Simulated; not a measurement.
The crystal is MoS2 (2H monolayer).

The cell holds 3 atoms: 1 Mo and 2 S. Its edges and angles: a = 3.117 Å, b = 3.117 Å, c = 29.500 Å, α = 90.0°, β = 90.0°, γ = 120.0°. Vacuum lies along c.

```
Mo S
1.0
     3.11669    0.00000    0.00000
    -1.55834    2.69913    0.00000
     0.00000    0.00000   29.50000
Mo S
1 2
Direct
  0.33333 0.66667 0.50000
  0.66667 0.33333 0.55303
  0.66667 0.33333 0.44697
```

The structure was relaxed with PBEsol-D3(BJ). The runs that relaxed it are not among those shown. PAW set soft_2, made with PBE.

Gaps computed with an electronic-structure code without a self-energy: PBEsol 1.90 eV and PBEsol+SOC 1.82 eV.

Q: Estimate the G0W0@PBEsol gap with 6×6×1 mesh, 229 empty bands, screening to 55 eV, default PAW files.

About 2.53 eV: on its mesh the run moves the gap from 1.89 eV by +0.63 eV. A band edge moves to another state on the way. Spin-orbit coupling is not in that value; its −0.08 eV at the PBEsol level would bring it to about 2.45 eV. Bands and cutoff are finite, so the gap is not at the basis limit. The miss can reach some tenths of an eV and take either sign; the mesh is an error of its own. The mesh in the plane is coarse for a sheet; gap and any exciton binding can still move on denser ones. The many-body steps are scalar-relativistic: spin-orbit coupling is not in them.

What the underlying runs cost (MoS2, 3 atoms, cutoff 420 eV), all on 4 threads of Arm Neoverse V1, shared host:

| run | level | k-mesh | empty bands | screening cutoff | frequencies | wall time |
| --- | --- | --- | --- | --- | --- | --- |
| SCF and bands | PBEsol | 9×9×1 | – | – | – | 4.4 s |
| G0W0 | PBEsol | 6×6×1 | 229 | 55 eV | contour deformation | 52 s |
| SCF and bands | PBEsol, spin-orbit | 9×9×1 | – | – | – | 16 s |

[Paths, hosts, dates, memory and timing lines, banners, echoed tables and standing remarks are left out of the program output.]

[Logs are printed without paths, hosts, clocks, repeated set-up lines and the standing remarks that a program may print on its own settings, such as how far it seeks lower states.]

[Runs of the session that timed out or met a known fault of the program may be left out.]

[Cells called generated may have been cut or substituted from an entry of the Crystallography Open Database or the Materials Project.]

[Hosts, paths, dates, database ids (printed as entryN), source tags and the programs' standing remarks are cut or masked in the printed files.]
